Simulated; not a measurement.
**U and J of Cu in Rb2CuF4 in the K2NiF4 structure from cRPA**

How strongly does the rest of the crystal screen the Cu shell of Rb2CuF4 in the K2NiF4 structure?

Calculated with an electronic-structure code; PBE, without spin polarisation; plane waves, no spin–orbit coupling.

### 1. The structure

Symmetry: I4/mmm, No. 139, tetragonal system. The conventional cell has a = 4.322 Å, b = 4.322 Å, c = 13.424 Å, α = 90.00°, β = 90.00°, γ = 90.00°. Nearest to Rb lie 9 F at 2.87 to 3.06 Å. Nearest to Cu lie 6 F at 1.93 to 2.16 Å. F has 2 Cu at 2.16 Å and 4 Rb at 2.87 Å nearest. F has 1 Cu at 1.93 Å and 5 Rb at 2.89 to 3.06 Å nearest. K2NiF4 prototype, lattice guessed from radii. Farther neighbours and most contacts between anions are not listed.

As a file:

```cif
data_structure
_symmetry_space_group_name_H-M 'P 1'
_symmetry_Int_Tables_number 1
_cell_length_a 7.3750
_cell_length_b 7.3750
_cell_length_c 7.3750
_cell_angle_alpha 145.925
_cell_angle_beta 145.925
_cell_angle_gamma 48.958
_cell_volume 125.36
loop_
_atom_site_label
_atom_site_type_symbol
_atom_site_fract_x
_atom_site_fract_y
_atom_site_fract_z
_atom_site_occupancy
Rb1 Rb 0.35879 0.35879 0.00000 1
Rb2 Rb 0.64121 0.64121 0.00000 1
Cu3 Cu 0.00000 0.00000 0.00000 1
F4 F 0.00000 0.50000 0.50000 1
F5 F 0.50000 0.00000 0.50000 1
F6 F 0.14353 0.14353 0.00000 1
F7 F 0.85647 0.85647 0.00000 1
```

This cell was built for the study (K2NiF4 prototype, lattice guessed from radii), not taken from an experiment; the compound need not form in this structure.

The cell was relaxed beforehand under PBE with U = 3.9 eV on Cu d, ortho-atomic projectors, from parallel moments.

### 2. Finding isolated groups of bands

Constrained RPA removes the screening that the model will treat itself, so the target bands must be set apart from the rest. This run gives the bands on the mesh of the screening.

Contents of input.yaml:

```yaml
crystal:
  lattice:
    - [-2.160861334, 2.160861334, 6.712089163]
    - [2.160861334, -2.160861334, 6.712089163]
    - [2.160861334, 2.160861334, -6.712089163]
  atoms:
    - { symbol: Rb, position: [0.358787958, 0.358787958, 0.0] }
    - { symbol: Rb, position: [0.641212042, 0.641212042, 0.0] }
    - { symbol: Cu, position: [0.0, 0.0, 0.0] }
    - { symbol: F, position: [0.0, 0.5, 0.5] }
    - { symbol: F, position: [0.5, 0.0, 0.5] }
    - { symbol: F, position: [0.143530082, 0.143530082, 0.0] }
    - { symbol: F, position: [0.856469918, 0.856469918, 0.0] }
kpoints:
  mp_grid: { grid: [5, 5, 5] }
hamiltonian:
  xc: pbe
scf:
  occupations: { method: fermi_dirac, width: 0.1 }
  n_extra_bands: 16
output:
  eigenvalues: true
  hubbard:
    sites: [{ species: Cu, l: d }, { species: F, l: p }]
    band_weights: true
  write_density: true
  write_potential: true
  elf: true
  volumetric_format: npy
magnetization:
  spin_polarized: false
```

Launch:

```sh
dft run input.yaml --threads 4 --pin off --max-ram 8192MiB --backend cpu --events-out ev --progress --plain --runs-dir out
```

Numbers of over 12 decimals in the logs are rounded to 6 here.

The program printed:

```text
basis.fft_grid_basis auto: the FFT boxes are laid along the combinations [[1, -1, 0], [0, 1, 0], [1, 0, 1]] of the cell's own vectors, 6.112, 7.375 and 4.322 Å long. The dense box has 45×50×30 points. Along the cell's own vectors, as sized, it would have 50×50×50, 1.85 times as many. Of the 16 symmetry operations that the crystal satisfies within crystal.symmetry.tolerance (time reversal apart; of a slab, those that  [...]
scf.n_extra_bands = 16 over 33 filled bands (N_el = 65.0): the run solves 49 bands
Engine: dft, aarch64-unknown-linux-gnu
Pseudopotentials: kind: paw
Pseudopotential: Rb, paw, valence charge 9, recommended cutoff 420 eV (normal), Rb.paw
Pseudopotential: Cu, paw, valence charge 19, recommended cutoff 420 eV (normal), Cu.paw
Pseudopotential: F, paw, valence charge 7, recommended cutoff 420 eV (normal), F.paw
Functional definition: PBE
  parameter kappa = 0.804
  parameter beta = 0.066725
  exchange = pbe_x(kappa = kappa, mu = beta*pi^2/3)
  correlation = pbe_c(beta = beta)
Crystal: 7 atoms, lattice volume = 125.364 Å³
Basis set: ecut = 420 eV, 2431 PW (Γ), FFT grids on a1−a2, a2, a1+a3
Bands: 49, of which v1, the nominal top of the filled ones, is band 33 counted from 1 (32 counted from 0)
Symmetry: 16 space group operations
Space group: I4/mmm (ITA 139), of the structure as read, at distance tolerance 5.0e-5 Å
k-points: 18 of 125
Non-local potential: Rb, projectors of the file, l = 0: 3, l = 1: 2, l = 2: 2
Non-local potential: Cu, projectors of the file, l = 0: 3, l = 1: 2, l = 2: 3, l = 3: 1
Non-local potential: F, projectors of the file, l = 0: 2, l = 1: 2, l = 2: 1
PAW form: soft (Blöchl's): semilocal exchange-correlation on the pseudo side does not see the compensation charge
PAW one-centre angular grid: Rb, 110 points (default); XC on 64 Gauss nodes
PAW one-centre angular grid: Cu, 590 points (default); XC on 64 Gauss nodes
PAW one-centre angular grid: F, 110 points (default); XC on 64 Gauss nodes
Initial density: superposition of atomic densities (neutral atoms: chi_scale 0, normalization atom), corrected by the library's trained network
Initial wavefunctions: pseudopotential atomic-orbital guess
Functional: x = pbe(κ = 0.804, μ = 0.219515), c = pbe(β = 0.066725)
SCF iter   1: F=—  HF=-16397.876267 eV  |F-HF|=—  |Δ(HF+E_count)|=         —  Δρ=2.67e-3  dr2=3.32e-3  ethr=1.77e-3  ⟨swp⟩=6.6  Hψ=4020  notcnv=0  defer=49
preconditioner: auto → LDOS  [insulator: Δε(μ)=0.397 eV  Ē_g=17.589 eV  σ=0.100 eV  W_gap=0.53  n_scr=32 (ndim 8)  ℏωp=25.0 eV  f_vac=0.150  D(μ)=3.87/eV (n_scr^D=32)  ε∞_Penn≈3.0  β→1.0]
SCF iter   2: F=—  HF=-16397.880137 eV  |F-HF|=—  |Δ(HF+E_count)|=   3.87e-3  Δρ=3.60e-3  dr2=4.75e-3  ethr=5.12e-6  ⟨swp⟩=2.2  Hψ=1679  notcnv=0  defer=64
[...]
SCF iter   6: F=—  HF=-16397.877314 eV  |F-HF|=—  |Δ(HF+E_count)|=   3.16e-6  Δρ=1.38e-4  dr2=1.51e-5  ethr=3.65e-8  ⟨swp⟩=2.0  Hψ=1072  notcnv=0  defer=64
SCF iter   7: F=—  HF=-16397.877311 eV  |F-HF|=—  |Δ(HF+E_count)|=   2.99e-6  Δρ=7.44e-5  dr2=5.60e-6  ethr=2.33e-8  ⟨swp⟩=2.0  Hψ=1035  notcnv=0  defer=64
SCF iter   8: F=—  HF=-16397.877311 eV  |F-HF|=—  |Δ(HF+E_count)|=   7.64e-8  Δρ=5.67e-5  dr2=2.83e-6  ethr=8.62e-9  ⟨swp⟩=2.0  Hψ=927  notcnv=0  defer=64
SCF iter   9: F=—  HF=-16397.877311 eV  |F-HF|=—  |Δ(HF+E_count)|=   2.24e-7  Δρ=3.11e-5  dr2=9.10e-7  ethr=4.36e-9  ⟨swp⟩=2.0  Hψ=808  notcnv=0  defer=64
SCF iter  10: F=—  HF=-16397.877311 eV  |F-HF|=—  |Δ(HF+E_count)|=   2.40e-8  Δρ=1.13e-5  dr2=1.11e-7  ethr=1.40e-9  ⟨swp⟩=2.6  Hψ=1025  notcnv=0  defer=64
SCF iter  11: F=-16397.877311 eV  HF=-16397.877311 eV  |F-HF|=2.18e-10  |Δ(HF+E_count)|=   6.74e-9  Δρ=2.11e-6  dr2=2.59e-9  ethr=1.54e-10  ⟨swp⟩=9.0  Hψ=3533  notcnv=0
SCF 1 converged in 11 iterations: F = -16397.877311 eV  dr2 = 2.59e-9
[...]
SCF converged after 11 iterations
Free energy (F): -16397.877311 eV
Harris-Foulkes:  -16397.877311 eV  (|F-HF|=2.18e-10)
Internal energy: -16397.766042 eV  (E = F + TS)
E sigma→0 (E₀):  -16397.821677 eV
Entropy (-TS):   -0.111269 eV (-15.896 meV/atom)
Fermi energy:    4.769886 eV
--- Per-component energies (eV) ---
  E_band       = -816.658769
  E_kinetic    = 1506.769352
  E_local      = -10929.987878  (includes V_loc(G=0)·N_el)
  E_nonlocal   = 1033.907036
  E_hartree    = 4580.481729
  E_xc         = -669.854719
  E_vxc        = -798.191387  (∫ρ·V_xc dr)
  E_paw        = -7701.044183  (= ΣΔE_a)
  E_vpaw       = -790.128008  (= ΣTr[D̂ρ^β])
  E_aug_tail   = 0.008449  (compensation charges beyond the density's cutoff)
  E_ewald      = -4218.045828
  E_smearing   = -0.111269  (= −TS)
  E_closure    = 0.000000  (closes the sum)
  Σ components = -16397.877311   (vs F -16397.877311, Δ=0.00e0)
--- Band table (eV; the first three rows and the last of 18) ---
  k-point 0: bands = [... 29 lower, 3.3450, 3.4651, 3.4651, 3.9605, 8.0442, 11.2487, 11.4071, 11.8132, ... 12 higher]
  k-point 1: bands = [... 29 lower, 3.4867, 3.5028, 3.9280, 4.4053, 9.1259, 11.2976, 11.4178, 12.5695, ... 12 higher]
  k-point 2: bands = [... 29 lower, 3.5881, 3.6201, 4.7641, 4.8447, 10.7848, 11.1932, 11.2444, 12.0732, ... 12 higher]
  k-point 17: bands = [... 29 lower, 3.4754, 3.4964, 3.5064, 4.3016, 9.6870, 9.9217, 11.0398, 12.2502, ... 12 higher]
--- Occupation matrices: 5 shells (Löwdin-built; ε = 2.00e-2, provisional) ---
  Cu2 d_3D: site group D4h (4/mmm)
  Cu2 d_3D -      Tr n = 4.6580  λ = 0.771 0.894 0.997 0.997 0.998  [z2 1.00 (Eg 1.00) A1g(1.00) | x2-y2 1.00 (Eg 1.00) B1g(1.00) | 3× xz 0.33 (T2g 1.00) Eg(0.67)]
  F3 p_2P: site group D2h (mmm)
  F3 p_2P -      Tr n = 2.8636  λ = 0.899 0.981 0.983  [x 1.00 B2u(1.00) | 2× z 0.50 B1u(0.50)]
  F4 p_2P: site group D2h (mmm)
  F4 p_2P -      Tr n = 2.8636  λ = 0.899 0.981 0.983  [y 1.00 B2u(1.00) | 2× z 0.50 B1u(0.50)]
  F5 p_2P: site group C4v (4mm)
  F5 p_2P -      Tr n = 2.8714  λ = 0.909 0.981 0.981  [z 1.00 A1(1.00) | 2× x 0.50 E(1.00)]
  F6 p_2P: site group C4v (4mm)
  F6 p_2P -      Tr n = 2.8714  λ = 0.909 0.981 0.981  [z 1.00 A1(1.00) | 2× x 0.50 E(1.00)]
  Tr n, λ and their labels are of the run-group-symmetrised matrices; stabiliser: 32 of 32 elements of G0×{1,Θ} (closed), max defect 2.4e-15 at τ = 4.2e-3
```

The job ended after 1.9 s (4 threads of Arm Neoverse V2, shared host; peak memory 0.49 GiB).

Groups of bands that stay apart from their neighbours at every point of the mesh, lie near the Fermi energy and have the count of the wanted orbitals are tried as targets.

Valence density in the ac plane of the conventional cell at fractional y = 0.000, with atoms of Rb and Cu and F within 0.2 Å of it. It is the smooth field of the valence electrons, not physical close to the nuclei.

Ten steps, logarithmic in the rise over the least value, from '0' (0 e/Å³) to '9' (40 e/Å³), each cell a mean:
```
86311356421147
22100011100012
54200000000135
75310000000146
32100000000013
00000000000000
11000000000011
33210000000233
33320000001233
33210000000133
11000123210001
00001467521000
00001356420000
21100011100012
33210000000233
33310000001233
33210000000123
10000000000000
10000000000000
53100000000124
75310000000146
43100000000123
43100123210023
97311467521259
```
Columns run along a (4.3 Å), rows up along c (13.4 Å), edges of the conventional cell, whose origin can differ from the input's. Atoms in or near the plane, at fractional coordinates: Rb at (0.00, 0.36), Rb at (0.00, 0.64), Cu at (0.00, 0.00), F at (0.50, 0.00), F at (0.50, 0.50), F at (0.00, 0.14), F at (0.00, 0.86).

ELF in the ac plane of the conventional cell at fractional y = 0.000, with atoms of Rb and Cu and F within 0.2 Å of it. It is the smooth field of the valence electrons, not physical close to the nuclei.

Values, 24 rows by 14 columns, each cell a mean:
```
0.53 0.34 0.17 0.11 0.36 0.70 0.75 0.72 0.76 0.58 0.19 0.12 0.23 0.44
0.27 0.23 0.15 0.08 0.12 0.33 0.53 0.58 0.46 0.22 0.08 0.11 0.19 0.26
0.68 0.70 0.58 0.30 0.08 0.04 0.07 0.09 0.05 0.04 0.15 0.44 0.67 0.70
0.60 0.77 0.76 0.53 0.18 0.02 0.01 0.01 0.01 0.07 0.34 0.66 0.80 0.70
0.69 0.66 0.55 0.34 0.12 0.02 0.00 0.00 0.01 0.05 0.21 0.44 0.61 0.68
0.17 0.15 0.10 0.05 0.02 0.00 0.00 0.00 0.00 0.01 0.03 0.07 0.12 0.17
0.61 0.56 0.47 0.30 0.11 0.02 0.00 0.00 0.01 0.05 0.19 0.38 0.52 0.59
0.66 0.79 0.84 0.73 0.40 0.08 0.01 0.00 0.02 0.19 0.58 0.81 0.85 0.73
0.18 0.59 0.85 0.80 0.44 0.08 0.01 0.01 0.02 0.21 0.64 0.85 0.78 0.37
0.73 0.82 0.79 0.52 0.16 0.07 0.16 0.19 0.12 0.08 0.30 0.68 0.83 0.77
0.64 0.53 0.30 0.12 0.23 0.51 0.67 0.71 0.62 0.37 0.14 0.17 0.41 0.60
0.07 0.04 0.04 0.22 0.60 0.79 0.72 0.63 0.78 0.74 0.43 0.10 0.03 0.06
0.19 0.13 0.06 0.17 0.52 0.76 0.76 0.72 0.78 0.68 0.34 0.08 0.08 0.16
0.78 0.70 0.47 0.19 0.13 0.34 0.53 0.58 0.46 0.23 0.12 0.31 0.60 0.75
0.55 0.75 0.83 0.65 0.25 0.05 0.07 0.09 0.05 0.10 0.43 0.78 0.83 0.65
0.23 0.62 0.85 0.81 0.47 0.09 0.01 0.00 0.02 0.23 0.67 0.86 0.79 0.40
0.78 0.82 0.80 0.65 0.32 0.06 0.01 0.00 0.02 0.15 0.49 0.74 0.82 0.80
0.39 0.35 0.27 0.16 0.05 0.01 0.00 0.00 0.00 0.02 0.10 0.21 0.31 0.38
0.31 0.27 0.20 0.11 0.04 0.01 0.00 0.00 0.00 0.02 0.06 0.15 0.23 0.30
0.73 0.75 0.66 0.43 0.16 0.02 0.00 0.00 0.01 0.06 0.28 0.55 0.72 0.74
0.59 0.77 0.76 0.51 0.16 0.02 0.01 0.01 0.01 0.06 0.31 0.65 0.79 0.69
0.63 0.59 0.44 0.20 0.06 0.07 0.16 0.19 0.12 0.05 0.10 0.31 0.53 0.61
0.22 0.18 0.12 0.08 0.19 0.48 0.67 0.70 0.60 0.34 0.11 0.09 0.15 0.21
0.70 0.43 0.19 0.12 0.40 0.74 0.71 0.63 0.75 0.63 0.22 0.12 0.27 0.57
```
Columns run along a (4.3 Å), rows up along c (13.4 Å), edges of the conventional cell, whose origin can differ from the input's. Atoms in or near the plane, at fractional coordinates: Rb at (0.00, 0.36), Rb at (0.00, 0.64), Cu at (0.00, 0.00), F at (0.50, 0.00), F at (0.50, 0.50), F at (0.00, 0.14), F at (0.00, 0.86).

### 3. Target: d shell, bands v5 to v1 (loose bound)

The whole shell is the model, so no transition inside it screens. The screening is solved for all empty bands at once, to a loose bound.

Changes to input.yaml since step 2:

```diff
@@ -22,9 +22,7 @@
   eigenvalues: true
-  hubbard:
-    sites: [{ species: Cu, l: d }, { species: F, l: p }]
-    band_weights: true
-  write_density: true
-  write_potential: true
-  elf: true
-  volumetric_format: npy
+  crpa:
+    kmesh: [5, 5, 5]
+    target_bands: [v5, v1]
+    projections: [{ species: Cu, l: d }]
+    accuracy: low
 magnetization:
```

The program printed:

```text
[...]
Crystal: 7 atoms, lattice volume = 125.364 Å³
Basis set: ecut = 420 eV, 2431 PW (Γ)
Bands: 49, of which v1, the nominal top of the filled ones, is band 33 counted from 1 (32 counted from 0)
Symmetry: 16 space group operations
[...]
k-points: 18 of 125
[...]
SCF iter   1: F=—  HF=-16397.876414 eV  |F-HF|=—  |Δ(HF+E_count)|=         —  Δρ=2.68e-3  dr2=3.33e-3  ethr=1.77e-3  ⟨swp⟩=6.7  Hψ=4013  notcnv=0  defer=47
[...]
SCF iter  11: F=-16397.877337 eV  HF=-16397.877337 eV  |F-HF|=2.55e-11  |Δ(HF+E_count)|=   6.27e-9  Δρ=2.13e-6  dr2=2.67e-9  ethr=1.54e-10  ⟨swp⟩=8.9  Hψ=3542  notcnv=0
SCF 1 converged in 11 iterations: F = -16397.877337 eV  dr2 = 2.67e-9
[...]
NSCF: frozen V_eff on 18 k-points
[...]
cRPA screening: q 1/125
cRPA screening: q 2/125
cRPA screening: q 6/125 (q-point 3)
cRPA screening: q 10/125 (q-point 6)
cRPA screening: q 18/125 (q-point 7)
cRPA screening: q 34/125 (q-point 8)
cRPA screening: q 42/125 (q-point 11)
cRPA screening: q 50/125 (q-point 12)
cRPA screening: q 66/125 (q-point 15)
cRPA screening: q 74/125 (q-point 32)
[...]
cRPA screening: q 108/125 (q-point 47)
cRPA screening: q 112/125 (q-point 48)
cRPA screening: q 120/125 (q-point 64)
cRPA screening: q 122/125 (q-point 68)
SCF converged after 11 iterations
Free energy (F): -16397.877337 eV
[...]
Internal energy: -16397.766069 eV  (E = F + TS)
E sigma→0 (E₀):  -16397.821703 eV
Entropy (-TS):   -0.111269 eV (-15.896 meV/atom)
Fermi energy:    4.769879 eV
[...]
--- Band table (eV; the first three rows and the last of 18) ---
  k-point 0: bands = [... 29 lower, 3.3449, 3.4651, 3.4651, 3.9605, 8.0442, 11.2487, 11.4070, 11.8132, ... 12 higher]
  k-point 1: bands = [... 29 lower, 3.4867, 3.5028, 3.9280, 4.4053, 9.1259, 11.2977, 11.4178, 12.5695, ... 12 higher]
  k-point 2: bands = [... 29 lower, 3.5881, 3.6201, 4.7641, 4.8447, 10.7849, 11.1932, 11.2445, 12.0732, ... 12 higher]
  k-point 17: bands = [... 29 lower, 3.4754, 3.4964, 3.5064, 4.3016, 9.6870, 9.9217, 11.0399, 12.2501, ... 12 higher]
--- cRPA (band scheme, projected local orbitals): target bands 29..33 (1-based), 5 Wannier function(s), 5×5×5 mesh, 66 bands' worth read of 71 solved, ecut_chi 136.0 eV, v(q+G=0) probe_charge, pair densities all_electron ---
  bands read: the sum over 66 bands ends inside a degenerate multiplet in 2 slots, whose members it reads at an even weight; the widest, k=63: bands 66 to 67 (counted from 1) at 1/2 each
  χ-basis size per q: N_G = 429..458
  window electrons = 9.0000, filled by tetrahedron_uncorrected; constrained ε̄⁻¹(q = 0, 0) head = 0.460719; min gauge Gram eig = 0.6252
  Kanamori averages over each shell's own Wannier functions (sites counted from 0, functions from 1):
    Site 2, 3D, 5 of 5 d orbitals (Wannier functions 1, 2, 3, 4, 5; wannier90's mr 1, 2, 3, 4, 5):
      screened: U = 7.8079 eV, U' = 6.5944 eV, J = 0.5796 eV
      screened d-shell averages: U_bar = F0 = 6.8371 eV, J_bar = 0.8223 eV
      screened, to within: U = 1.1e-1 eV, U' = 1.1e-1 eV, J = 7.6e-3 eV
      screened d-shell averages, to within: U_bar = 9.3e-2 eV, J_bar = 1.1e-2 eV
      bare: V = 21.6147 eV, V' = 20.0696 eV, J = 0.6992 eV
      bare d-shell averages: V_bar = F0 = 20.3786 eV, J_bar = 1.0082 eV
  Hermiticity witness max|P − P†| over intra, direct and exchange elements: 1.95e-14 eV (screened), 1.22e-22 eV (bare)
  Reality witness max|Im| over intra, direct and exchange elements: 1.73e-19 eV (screened), 6.86e-19 eV (bare)
```

Elapsed: 24 min, on 4 threads; peak memory 1.2 GiB; 1.5 h of CPU time.

On average 77 % of these bands' weight lies on the d shell and 21 % on ligand p.

crpa.toml:

```text
format = "dft-crpa/5"
scheme = "band"
gauge = "projected_orbitals"
pair_densities = "all_electron"
channels = "unpolarised"
target_bands = [29, 33] # 1-based inclusive; [v5, v1]
n_wann = 5
kmesh = [5, 5, 5]
coulomb_singularity = "probe_charge" # how the value at q + G = 0 is made
n_bands = 66 # of the sum over states
n_bands_solved = 71 # n_bands and the guard bands above it
multiplets_cut = [{ ik = 63, bands_in_whole_multiplets = 65, multiplet_ends_at = 67 }, { ik = 92, bands_in_whole_multiplets = 65, multiplet_ends_at = 67 }] # where n_bands ends inside a multiplet, whose members the sum reads at an even weight
ecut_chi_ev = 136.0 # of the sum over states
n_g_chi_min = 429 # of the sum over states
n_g_chi_max = 458 # of the sum over states
occupation_method = "tetrahedron_uncorrected" # the fill of the pass's bands
window_electrons = 9.00000000000012
eps_inv_head = 0.4607189663435586 # over all bands where the run has bounds, under no bound itself
head_ev = 0.7106075882260398 # what the value at q + G = 0 adds to the screened u_ev, u_prime_ev and u_bar_ev
gauge_min_gram_eig = 0.6252176365010407
accuracy = "low"
bounded_pairs = "on_site"
relative_bound_asked = 0.05 # of a bounded pair's interaction with itself less a negative term about q + G = 0
relative_bound = 0.01943886938333324 # the widest that a transfer ended at; inf where a lower bound tells none
atom_cut_share = 0.014081887182815365 # the most of relative_bound that the cut of the atoms' weakest response takes off q + G = 0
n_iterations_per_q = [2, 2, 2, 2, 2, 2, 2, 2, 2, 2, 2, 2, 2, 2, 2, 2, 2, 2, 2, 2, 2, 2, 2, 2, 2, 2, 2, 2, 2, 2, 2, 2, 2, 2, 2, 2, 2, 2, 2, 2, 2, 2, 2, 2, 2, 2, 2, 2, 2, 2, 2, 2, 2, 2, 2, 2, 2, 2, 2, 2, 2, 2, 2, 2, 2, 2, 2, 2, 2, 2, 2, 2, 2, 2, 2, 2, 2, 2, 2, 2, 2, 2, 2, 2, 2, 2, 2, 2, 2, 2, 2, 2, 2, 2, 2, 2, 2, 2, 2, 2, 2, 2, 2, 2, 2, 2, 2, 2, 2, 2, 2, 2, 2, 2, 2, 2, 2, 2, 2, 2, 2, 2, 2, 2, 2] # Sternheimer iterations of each transfer, or of the one that it is turned from
solved_q = [0, 1, 2, 5, 6, 7, 10, 11, 14, 31, 34, 38, 42, 43, 46, 47, 63, 67] # counted from 0 in that order: the transfers that were solved themselves
n_responses = 1914 # of points of the mesh and spins, over the transfers in solved_q
omitted_band_gap_ev = 21.1607148678383 # the levels above the bands read over the highest of their spin channel that holds electrons, at the least
largest_band_residual_ev = 3.629822631708252e-6
dielectric_floor = 0.9210312064908998 # under the dielectric matrices' eigenvalues off q + G = 0

[[shells]]
site = 2 # counted from 0, as a deck's `site` is
l = "d"
label = "3D" # of the pseudo-atomic shell
wannier_functions = [1, 2, 3, 4, 5] # counted from 1, as the tensor files' indices are
mr = [1, 2, 3, 4, 5] # each function's real harmonic by wannier90's number, 1 to 2l+1, in the order of wannier_functions

[shells.screened]
u_ev = 7.80785165195419
u_prime_ev = 6.594407850158037
j_ev = 0.5796312793976741
u_bar_ev = 6.837096610517267
j_bar_ev = 0.8223200397569047

[shells.screened_half_width]
u_ev = 0.10484958106873725
u_prime_ev = 0.10466386493571458
j_ev = 0.007591336409331716
u_bar_ev = 0.09210097910950414
j_bar_ev = 0.010778486899139992

[shells.bare]
v_ev = 21.61468504861363
v_prime_ev = 20.069580024730158
j_ev = 0.6992143367206565
v_bar_ev = 20.378601029506854
j_bar_ev = 1.0082353414973508
```

```tsv
shell	U (eV)	U′ (eV)	J (eV)	bare U (eV)	bare J (eV)
Cu3 d	7.81	6.59	0.58	21.61	0.70
```

(Part 1 of 2 ends here.)

[Logs and program files are shortened in this print: banners, set-up blocks, solver, clock and traceback lines can be left out without a mark of their own.]

[Logs are printed without paths, hosts, clocks, repeated set-up lines and the standing remarks that a program may print on its own settings, such as how far it seeks lower states.]

[Hosts, paths, dates, database ids (printed as entryN), source tags and the programs' standing remarks are cut or masked in the printed files.]

[Where a cell is said to come from a database of computed structures, the database is the Materials Project.]
